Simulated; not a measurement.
# Dielectric response of BaO (110) films, part 5 of 7

Wanted: ε of rocksalt BaO (110) by finite fields on slabs, and the band edges against the vacuum where run.

Plane-wave DFT, PBE, built-in PAW (the session's first sound run).

So far, gap on the k-mesh (eV): step 2 (relaxation, 10 atoms, units 5) 1.38; step 23 (relaxing the film, 18 atoms, units 9) 1.55; step 24 (the relaxed film, single point, 18 atoms, units 9) 1.55; step 25 (atoms held, 18 atoms, units 9, field 0.05 V/Å) 1.34; step 26 (single point, 18 atoms, units 9, field -0.05 V/Å) 1.34.

### Step 28. Relaxation, 24 atoms, units 12

This step: plane-wave DFT, PBE, built-in PAW.

System of this step: BaO (110), 12 units. The cell holds 24 atoms: 12 Ba and 12 O. Its edges and angles: a = 3.917 Å, b = 5.540 Å, c = 39.546 Å, α = 90.0°, β = 90.0°, γ = 90.0°. It derives from BaO (rocksalt BaO). Vacuum lies along c.

The next thickness, treated alike, so that differences show the interior and the faces cancel.

input.yaml

```yaml
crystal:
  lattice:
    - [3.91737157, 0.0, 0.0]
    - [0.0, 5.54, 0.0]
    - [0.0, 0.0, 39.5455436228]
  atoms:
    - { symbol: Ba, position: [0.5, 0.5, 0.2275856943] }
    - { symbol: O, position: [0.5, 0.0, 0.2275856943] }
    - { symbol: Ba, position: [0.0, 0.0, 0.277115568] }
    - { symbol: O, position: [0.0, 0.5, 0.277115568] }
    - { symbol: Ba, position: [0.5, 0.5, 0.3266454418] }
    - { symbol: O, position: [0.5, 0.0, 0.3266454418] }
    - { symbol: Ba, position: [0.0, 0.0, 0.3761753156] }
    - { symbol: O, position: [0.0, 0.5, 0.3761753156] }
    - { symbol: Ba, position: [0.5, 0.5, 0.4257051893] }
    - { symbol: O, position: [0.5, 0.0, 0.4257051893] }
    - { symbol: Ba, position: [0.0, 0.0, 0.4752350631] }
    - { symbol: O, position: [0.0, 0.5, 0.4752350631] }
    - { symbol: Ba, position: [0.5, 0.5, 0.5247649369] }
    - { symbol: O, position: [0.5, 0.0, 0.5247649369] }
    - { symbol: Ba, position: [0.0, 0.0, 0.5742948107] }
    - { symbol: O, position: [0.0, 0.5, 0.5742948107] }
    - { symbol: Ba, position: [0.5, 0.5, 0.6238246844] }
    - { symbol: O, position: [0.5, 0.0, 0.6238246844] }
    - { symbol: Ba, position: [0.0, 0.0, 0.6733545582] }
    - { symbol: O, position: [0.0, 0.5, 0.6733545582] }
    - { symbol: Ba, position: [0.5, 0.5, 0.722884432] }
    - { symbol: O, position: [0.5, 0.0, 0.722884432] }
    - { symbol: Ba, position: [0.0, 0.0, 0.7724143057] }
    - { symbol: O, position: [0.0, 0.5, 0.7724143057] }
kpoints:
  mp_grid: { grid: [8, 6, 1] }
hamiltonian:
  xc: pbe
scf:
  occupations: { method: fixed }
  convergence: { dr2_threshold: 1.0e-09 }
efield:
  axis: 3
  dipole_correction: true
  ramp_position: 0.97
  ramp_width: 0.06
relax:
  f_tol: 0.003
  max_steps: 100
output:
  write_potential: true
  write_density: true
  volumetric_format: npy
```

Started as:

```console
> dft run input.yaml --threads 16 --pin off --max-ram 32768MiB --backend cpu --events-out ev --progress --plain --runs-dir out
```

Numbers of over 12 decimals in the logs are rounded to 6 here.

The log of the run:

```text
[...]
Crystal: 24 atoms, lattice volume = 858.227 Å³
Basis set: ecut = 420 eV, 16831 PW (Γ), exchange–correlation on 54×80×540 points (8 copies of the dense FFT grid, shifted against one another)
Bands: 120, of which v1, the nominal top of the filled ones, is band 96 counted from 1 (95 counted from 0)
Symmetry: 4 space group operations
k-points: 20 of 48
[...]
- { symbol: O, position: [0.500000, 0, 0.630009] }
    - { symbol: Ba, position: [-1.0349601488228631e-18, 0, 0.675201] }
    - { symbol: O, position: [1.6710533888779033e-18, 0.5, 0.670373] }
    - { symbol: Ba, position: [0.500000, 0.5, 0.728178] }
    - { symbol: O, position: [0.500000, 0, 0.734722] }
    - { symbol: Ba, position: [-1.6007711104690001e-18, 0, 0.775271] }
    - { symbol: O, position: [2.6272017977617654e-18, 0.5, 0.767726] }
[key lines of the parts left out:]
SCF converged after 7 iterations
Free energy (F): -78232.729364 eV
Fermi energy:    4.129950 eV
Dipole field:    D = -0.000000 V/Å  (p = -0.000000 e·Å, saw-weighted, corrected)
Work function:   Φ+ = 2.6642 eV   Φ− = 2.6641 eV
```

It took 2.8 min on 16 threads of Arm Neoverse V1, shared host; peak memory 7.3 GiB.

The relaxation took 7 steps and lowered the energy by 0.83 eV; the largest force on the free atoms ends at 6.8e-4 eV/Å.

The gap is 1.59 eV, with the valence edge 2.66 eV and the conduction edge 1.07 eV under the upper vacuum level.

### Step 29. The relaxed film, single point, 24 atoms, units 12

The next thickness, treated alike, so that differences show the interior and the faces cancel.

input.yaml

```yaml
crystal:
  lattice:
    - [3.91737157, 0.0, 0.0]
    - [0.0, 5.54, 0.0]
    - [0.0, 0.0, 39.5455436228]
  atoms:
    - { symbol: Ba, position: [0.5, 0.5, 0.2247291296] }
    - { symbol: O, position: [0.5, 0.0, 0.2322739531] }
    - { symbol: Ba, position: [0.0, 0.0, 0.2718224682] }
    - { symbol: O, position: [0.0, 0.5, 0.2652784191] }
    - { symbol: Ba, position: [0.5, 0.5, 0.3247985449] }
    - { symbol: O, position: [0.5, 0.0, 0.3296274301] }
    - { symbol: Ba, position: [0.0, 0.0, 0.374161719] }
    - { symbol: O, position: [0.0, 0.5, 0.3699908688] }
    - { symbol: Ba, position: [0.5, 0.5, 0.4249081444] }
    - { symbol: O, position: [0.5, 0.0, 0.4283280219] }
    - { symbol: Ba, position: [0.0, 0.0, 0.4748020071] }
    - { symbol: O, position: [0.0, 0.5, 0.4716167358] }
    - { symbol: Ba, position: [0.5, 0.5, 0.5251979912] }
    - { symbol: O, position: [0.5, 0.0, 0.5283832596] }
    - { symbol: Ba, position: [0.0, 0.0, 0.575091853] }
    - { symbol: O, position: [0.0, 0.5, 0.5716719717] }
    - { symbol: Ba, position: [0.5, 0.5, 0.6258382726] }
    - { symbol: O, position: [0.5, 0.0, 0.6300091217] }
    - { symbol: Ba, position: [0.0, 0.0, 0.6752014464] }
    - { symbol: O, position: [0.0, 0.5, 0.6703725605] }
    - { symbol: Ba, position: [0.5, 0.5, 0.7281775444] }
    - { symbol: O, position: [0.5, 0.0, 0.7347215931] }
    - { symbol: Ba, position: [0.0, 0.0, 0.7752708846] }
    - { symbol: O, position: [0.0, 0.5, 0.7677260594] }
kpoints:
  mp_grid: { grid: [8, 6, 1] }
hamiltonian:
  xc: pbe
scf:
  occupations: { method: fixed }
  convergence: { dr2_threshold: 1.0e-09 }
efield:
  axis: 3
  dipole_correction: true
  ramp_position: 0.97
  ramp_width: 0.06
output:
  eigenvalues: true
  write_potential: true
  write_density: true
  volumetric_format: npy
```

The log of the run:

```text
[...]
Crystal: 24 atoms, lattice volume = 858.227 Å³
Basis set: ecut = 420 eV, 16831 PW (Γ)
Bands: 120, of which v1, the nominal top of the filled ones, is band 96 counted from 1 (95 counted from 0)
Symmetry: 4 space group operations
k-points: 20 of 48
[...]
k-point 0: bands = [... 92 lower, 3.8737, 3.8744, 3.9045, 3.9047, 5.7204, 5.7238, 6.2818, 6.6980, ... 20 higher]
  k-point 1: bands = [... 92 lower, 3.6936, 3.6987, 3.8523, 3.8529, 5.8462, 5.8495, 6.3750, 6.7856, ... 20 higher]
  k-point 2: bands = [... 92 lower, 3.4520, 3.4883, 3.8100, 3.8106, 6.1624, 6.1643, 6.6530, 7.0038, ... 20 higher]
  k-point 19: bands = [... 92 lower, 3.8967, 3.8967, 4.0434, 4.0434, 7.6382, 7.6383, 8.1552, 8.1552, ... 20 higher]
[key lines of the parts left out:]
SCF converged after 12 iterations
Free energy (F): -78232.729593 eV
Fermi energy:    4.129954 eV
Dipole field:    D = 0.000001 V/Å  (p = 0.000004 e·Å, saw-weighted, corrected)
Work function:   Φ+ = 2.6642 eV   Φ− = 2.6642 eV
```

Run time: 43 s. Hardware: 16 threads; peak memory 7.3 GiB; 11 min of CPU time.

The gap is 1.59 eV, with the valence edge 2.66 eV and the conduction edge 1.07 eV under the upper vacuum level.

### Step 30. Single point, 24 atoms, units 12, field 0.05 V/Å

input.yaml: that of step 29 with these lines changed.

```diff
@@ -36,3 +36,3 @@
   occupations: { method: fixed }
-  convergence: { dr2_threshold: 1.0e-09 }
+  convergence: { dr2_threshold: 1.0e-10 }
 efield:
@@ -42,4 +42,4 @@
   ramp_width: 0.06
+  amplitude: 0.05
 output:
-  eigenvalues: true
   write_potential: true
```

The log of the run:

```text
[...]
Crystal: 24 atoms, lattice volume = 858.227 Å³
Basis set: ecut = 420 eV, 16831 PW (Γ)
Bands: 120, of which v1, the nominal top of the filled ones, is band 96 counted from 1 (95 counted from 0)
Symmetry: 4 space group operations
k-points: 20 of 48
[...]
k-point 0: bands = [... 92 lower, 3.7823, 3.8209, 3.9863, 4.0279, 5.5212, 5.9167, 6.2767, 6.6926, ... 20 higher]
  k-point 1: bands = [... 92 lower, 3.5822, 3.7428, 3.8159, 3.9647, 5.6469, 6.0424, 6.3697, 6.7809, ... 20 higher]
  k-point 2: bands = [... 92 lower, 3.4255, 3.5642, 3.7005, 3.9223, 5.9667, 6.3541, 6.6462, 6.9999, ... 20 higher]
  k-point 19: bands = [... 92 lower, 3.7916, 3.9262, 4.0053, 4.1620, 7.4804, 7.7952, 8.0246, 8.2070, ... 20 higher]
[key lines of the parts left out:]
SCF converged after 17 iterations
Free energy (F): -78232.732461 eV
Fermi energy:    4.248235 eV
Dipole field:    D = 0.024195 V/Å  (p = 0.114754 e·Å, saw-weighted, corrected)
```

The job ended after 49 s (16 threads; peak memory 7.3 GiB; 12 min of CPU time).

The dipole is 0.115 e·Å, and the gap on the mesh 1.273 eV.

### Step 31. Atoms held, 24 atoms, units 12, field -0.05 V/Å

input.yaml: that of step 30 with these lines changed.

```diff
@@ -42,3 +42,3 @@
   ramp_width: 0.06
-  amplitude: 0.05
+  amplitude: -0.05
 output:
```

The log of the run:

```text
[...]
Crystal: 24 atoms, lattice volume = 858.227 Å³
Basis set: ecut = 420 eV, 16831 PW (Γ)
Bands: 120, of which v1, the nominal top of the filled ones, is band 96 counted from 1 (95 counted from 0)
Symmetry: 4 space group operations
k-points: 20 of 48
[...]
k-point 0: bands = [... 92 lower, 3.7823, 3.8210, 3.9863, 4.0280, 5.5210, 5.9167, 6.2767, 6.6927, ... 20 higher]
  k-point 1: bands = [... 92 lower, 3.5822, 3.7428, 3.8159, 3.9648, 5.6467, 6.0425, 6.3697, 6.7809, ... 20 higher]
  k-point 2: bands = [... 92 lower, 3.4255, 3.5642, 3.7005, 3.9223, 5.9665, 6.3542, 6.6462, 6.9999, ... 20 higher]
  k-point 19: bands = [... 92 lower, 3.7916, 3.9261, 4.0053, 4.1620, 7.4803, 7.7953, 8.0246, 8.2070, ... 20 higher]
[key lines of the parts left out:]
SCF converged after 17 iterations
Free energy (F): -78232.732461 eV
Fermi energy:    4.248260 eV
Dipole field:    D = -0.024194 V/Å  (p = -0.114747 e·Å, saw-weighted, corrected)
```

The job ended after 48 s (16 threads; peak memory 7.3 GiB).

The dipole is -0.115 e·Å, and the gap on the mesh 1.273 eV.

### Step 32. Response with the atoms held, 24 atoms, units 12

This step: plane-wave DFT, PBE, built-in PAW; response to a field along the normal, atoms held.

Local field over the applied field, running mean. From the potentials at -0.05 and 0.05 V/Å; running mean over 1.959 Å, taken twice. Table of local field over applied field by z:

z (Å), local field over applied field and a bar from the least value:
```
        4      0.996 ##############################
        5      0.982 #############################
        6      0.922 ###########################
        7      0.737 #####################
        8      0.436 ##########
        9      0.202 ##
       10      0.161 
       11      0.247 ###
       12      0.291 #####
       13      0.239 ###
       14      0.207 ##
       15      0.245 ###
       16      0.268 ####
       17      0.236 ###
       18      0.218 ##
       19      0.247 ###
       20      0.261 ####
       21      0.231 ###
       22      0.219 ##
       23      0.253 ####
       24      0.265 ####
       25      0.224 ##
       26      0.211 ##
       27      0.267 ####
       28      0.286 #####
       29      0.205 ##
       30      0.155 
       31      0.287 #####
       32      0.579 ###############
       33      0.840 ########################
       34      0.959 #############################
       35      0.991 ##############################
```

The induced dipole is that of a conductor 19.14 Å thick.

### Step 33. Relaxing in the field, 24 atoms, units 12, field 0.05 V/Å

This step: plane-wave DFT, PBE, built-in PAW.

The same pair of relaxations in the field for this thickness.

input.yaml: that of step 31 with these lines changed.

```diff
@@ -42,3 +42,6 @@
   ramp_width: 0.06
-  amplitude: -0.05
+  amplitude: 0.05
+relax:
+  f_tol: 0.0006
+  max_steps: 70
 output:
```

The log of the run:

```text
[...]
Crystal: 24 atoms, lattice volume = 858.227 Å³
Basis set: ecut = 420 eV, 16831 PW (Γ), exchange–correlation on 54×80×540 points (8 copies of the dense FFT grid, shifted against one another)
Bands: 120, of which v1, the nominal top of the filled ones, is band 96 counted from 1 (95 counted from 0)
Symmetry: 4 space group operations
k-points: 20 of 48
[...]
- { symbol: O, position: [0, 0.5, 0.571618] }
    - { symbol: Ba, position: [0.500000, 0.5, 0.625877] }
    - { symbol: O, position: [0.500000, 0, 0.629970] }
    - { symbol: Ba, position: [0, 0, 0.675267] }
    - { symbol: O, position: [0, 0.5, 0.670310] }
    - { symbol: Ba, position: [0.500000, 0.5, 0.728197] }
    - { symbol: O, position: [0.500000, 0, 0.734695] }
    - { symbol: Ba, position: [0, 0, 0.775322] }
    - { symbol: O, position: [0, 0.5, 0.767658] }
[key lines of the parts left out:]
SCF converged after 8 iterations
Free energy (F): -78232.732934 eV
Fermi energy:    4.150439 eV
Dipole field:    D = 0.030115 V/Å  (p = 0.142831 e·Å, saw-weighted, corrected)
```

Wall time 2.7 min (16 threads); peak memory 7.2 GiB.

The relaxation took 7 steps and lowered the energy by 7.0e-4 eV; the largest force on the free atoms ends at 5.6e-4 eV/Å.

The dipole is 0.143 e·Å, and the gap on the mesh 1.485 eV.

### Step 34. Field on, atoms free, 24 atoms, units 12, field -0.05 V/Å

The opposite sign, again from the field-free geometry; the difference of the two cancels what relaxes without a field.

input.yaml: that of step 33 with these lines changed.

```diff
@@ -42,3 +42,3 @@
   ramp_width: 0.06
-  amplitude: 0.05
+  amplitude: -0.05
 relax:
```

The log of the run:

```text
[...]
Crystal: 24 atoms, lattice volume = 858.227 Å³
Basis set: ecut = 420 eV, 16831 PW (Γ), exchange–correlation on 54×80×540 points (8 copies of the dense FFT grid, shifted against one another)
Bands: 120, of which v1, the nominal top of the filled ones, is band 96 counted from 1 (95 counted from 0)
Symmetry: 4 space group operations
k-points: 20 of 48
[...]
- { symbol: O, position: [0, 0.5, 0.571729] }
    - { symbol: Ba, position: [0.500000, 0.5, 0.625798] }
    - { symbol: O, position: [0.500000, 0, 0.630037] }
    - { symbol: Ba, position: [0, 0, 0.675136] }
    - { symbol: O, position: [0, 0.5, 0.670442] }
    - { symbol: Ba, position: [0.500000, 0.5, 0.728154] }
    - { symbol: O, position: [0.500000, 0, 0.734739] }
    - { symbol: Ba, position: [0, 0, 0.775217] }
    - { symbol: O, position: [0, 0.5, 0.767793] }
[key lines of the parts left out:]
SCF converged after 11 iterations
Free energy (F): -78232.732935 eV
Fermi energy:    4.150315 eV
Dipole field:    D = -0.030116 V/Å  (p = -0.142836 e·Å, saw-weighted, corrected)
```

Elapsed: 3.3 min, on 16 threads; peak memory 7.2 GiB; 51 min of CPU time.

The relaxation took 9 steps and lowered the energy by 7.0e-4 eV; the largest force on the free atoms ends at 5.3e-4 eV/Å.

The dipole is -0.143 e·Å, and the gap on the mesh 1.485 eV.

### Step 35. Response with the atoms relaxed, 24 atoms, units 12

This step: plane-wave DFT, PBE, built-in PAW; response to a field along the normal, atoms relaxed.

Local field over the applied field, running mean. From the potentials at -0.05 and 0.05 V/Å; running mean over 1.959 Å, taken twice. The local field over applied field by z:

```tsv
z (Å)	local field over applied field
4	0.997
5	0.984
6	0.946
7	0.746
8	0.305
9	-0.0163
10	0.0241
11	0.152
12	0.0888
13	-0.0309
14	0.00459
15	0.0799
16	0.0497
17	-0.0110
18	-0.00813
19	0.0314
20	0.0595
21	0.0354
22	-0.0292
23	-0.0136
24	0.0914
25	0.0872
26	-0.0479
27	-0.0302
28	0.156
29	0.153
30	-0.0368
31	0.0468
32	0.526
33	0.886
34	0.967
35	0.992
```

The induced dipole is that of a conductor 23.82 Å thick.

### Step 36. Relaxation, 32 atoms, units 16

This step: plane-wave DFT, PBE, built-in PAW.

System of this step: BaO (110), 16 units. The cell holds 32 atoms: 16 Ba and 16 O. Cell: a = 3.917 Å, b = 5.540 Å, c = 47.380 Å, α = 90.0°, β = 90.0°, γ = 90.0°. It derives from BaO (rocksalt BaO). Vacuum lies along c.

The next thickness, treated alike, so that differences show the interior and the faces cancel.

input.yaml

```yaml
crystal:
  lattice:
    - [3.91737157, 0.0, 0.0]
    - [0.0, 5.54, 0.0]
    - [0.0, 0.0, 47.3802867583]
  atoms:
    - { symbol: Ba, position: [0.5, 0.5, 0.1899524173] }
    - { symbol: O, position: [0.5, 0.0, 0.1899524173] }
    - { symbol: Ba, position: [0.0, 0.0, 0.231292095] }
    - { symbol: O, position: [0.0, 0.5, 0.231292095] }
    - { symbol: Ba, position: [0.5, 0.5, 0.2726317727] }
    - { symbol: O, position: [0.5, 0.0, 0.2726317727] }
    - { symbol: Ba, position: [0.0, 0.0, 0.3139714504] }
    - { symbol: O, position: [0.0, 0.5, 0.3139714504] }
    - { symbol: Ba, position: [0.5, 0.5, 0.3553111281] }
    - { symbol: O, position: [0.5, 0.0, 0.3553111281] }
    - { symbol: Ba, position: [0.0, 0.0, 0.3966508058] }
    - { symbol: O, position: [0.0, 0.5, 0.3966508058] }
    - { symbol: Ba, position: [0.5, 0.5, 0.4379904835] }
    - { symbol: O, position: [0.5, 0.0, 0.4379904835] }
    - { symbol: Ba, position: [0.0, 0.0, 0.4793301612] }
    - { symbol: O, position: [0.0, 0.5, 0.4793301612] }
    - { symbol: Ba, position: [0.5, 0.5, 0.5206698388] }
    - { symbol: O, position: [0.5, 0.0, 0.5206698388] }
    - { symbol: Ba, position: [0.0, 0.0, 0.5620095165] }
    - { symbol: O, position: [0.0, 0.5, 0.5620095165] }
    - { symbol: Ba, position: [0.5, 0.5, 0.6033491942] }
    - { symbol: O, position: [0.5, 0.0, 0.6033491942] }
    - { symbol: Ba, position: [0.0, 0.0, 0.6446888719] }
    - { symbol: O, position: [0.0, 0.5, 0.6446888719] }
    - { symbol: Ba, position: [0.5, 0.5, 0.6860285496] }
    - { symbol: O, position: [0.5, 0.0, 0.6860285496] }
    - { symbol: Ba, position: [0.0, 0.0, 0.7273682273] }
    - { symbol: O, position: [0.0, 0.5, 0.7273682273] }
    - { symbol: Ba, position: [0.5, 0.5, 0.768707905] }
    - { symbol: O, position: [0.5, 0.0, 0.768707905] }
    - { symbol: Ba, position: [0.0, 0.0, 0.8100475827] }
    - { symbol: O, position: [0.0, 0.5, 0.8100475827] }
kpoints:
  mp_grid: { grid: [8, 6, 1] }
hamiltonian:
  xc: pbe
scf:
  occupations: { method: fixed }
  convergence: { dr2_threshold: 1.0e-09 }
efield:
  axis: 3
  dipole_correction: true
  ramp_position: 0.97
  ramp_width: 0.06
relax:
  f_tol: 0.003
  max_steps: 100
output:
  write_potential: true
  write_density: true
  volumetric_format: npy
```

The log of the run:

```text
[...]
Crystal: 32 atoms, lattice volume = 1028.258 Å³
Basis set: ecut = 420 eV, 20153 PW (Γ), exchange–correlation on 54×80×640 points (8 copies of the dense FFT grid, shifted against one another)
Bands: 160, of which v1, the nominal top of the filled ones, is band 128 counted from 1 (127 counted from 0)
Symmetry: 4 space group operations
k-points: 20 of 48
[...]
- { symbol: O, position: [0.500000, 0, 0.691708] }
    - { symbol: Ba, position: [-1.5715259262681532e-18, 0, 0.729709] }
    - { symbol: O, position: [9.75149537872218e-19, 0.5, 0.725916] }
    - { symbol: Ba, position: [0.500000, 0.5, 0.773943] }
    - { symbol: O, position: [0.500000, 0, 0.779259] }
    - { symbol: Ba, position: [-2.103601448219315e-18, 0, 0.813181] }
    - { symbol: O, position: [2.0472518468660694e-18, 0.5, 0.806998] }
[key lines of the parts left out:]
SCF converged after 9 iterations
Free energy (F): -104310.894354 eV
Fermi energy:    4.917196 eV
Dipole field:    D = -0.000000 V/Å  (p = -0.000001 e·Å, saw-weighted, corrected)
Work function:   Φ+ = 2.6668 eV   Φ− = 2.6668 eV
```

The job ended after 5.4 min (16 threads; peak memory 11 GiB).

Running mean over 1.959 Å of the planar mean; the ramp of the sawtooth is left out. Electron's electrostatic potential energy less the highest filled level against z:

```tsv
z (Å)	electron's electrostatic potential energy less the highest filled level (eV)
4	2.67
5	2.66
6	2.63
7	2.22
8	-0.789
9	-3.81
10	-4.73
11	-3.67
12	-3.15
13	-3.97
14	-4.28
15	-3.90
16	-3.66
17	-3.99
18	-4.10
19	-3.96
20	-3.81
21	-3.99
22	-4.05
23	-3.98
24	-3.85
25	-3.98
26	-4.05
27	-3.99
28	-3.82
29	-3.97
30	-4.08
31	-3.94
32	-3.69
33	-4.02
34	-4.16
35	-3.67
36	-3.19
37	-4.25
38	-4.40
39	-2.40
40	1.49
41	2.59
42	2.66
43	2.67
```

The relaxation took 7 steps and lowered the energy by 0.83 eV; the largest force on the free atoms ends at 0.0023 eV/Å.

The gap is 1.59 eV, with the valence edge 2.67 eV and the conduction edge 1.08 eV under the upper vacuum level.

[end of part 5 of 7]

[Logs are printed without paths, hosts, clocks, repeated set-up lines and the standing remarks that a program may print on its own settings, such as how far it seeks lower states.]

[Hosts, paths, dates, database ids (printed as entryN), source tags and the programs' standing remarks are cut or masked in the printed files.]

[Maps of the electrostatic potential energy from the program leave out the sawtooth potential of an applied field or a dipole correction, so their vacuum need not be flat; planar profiles and work functions include it.]
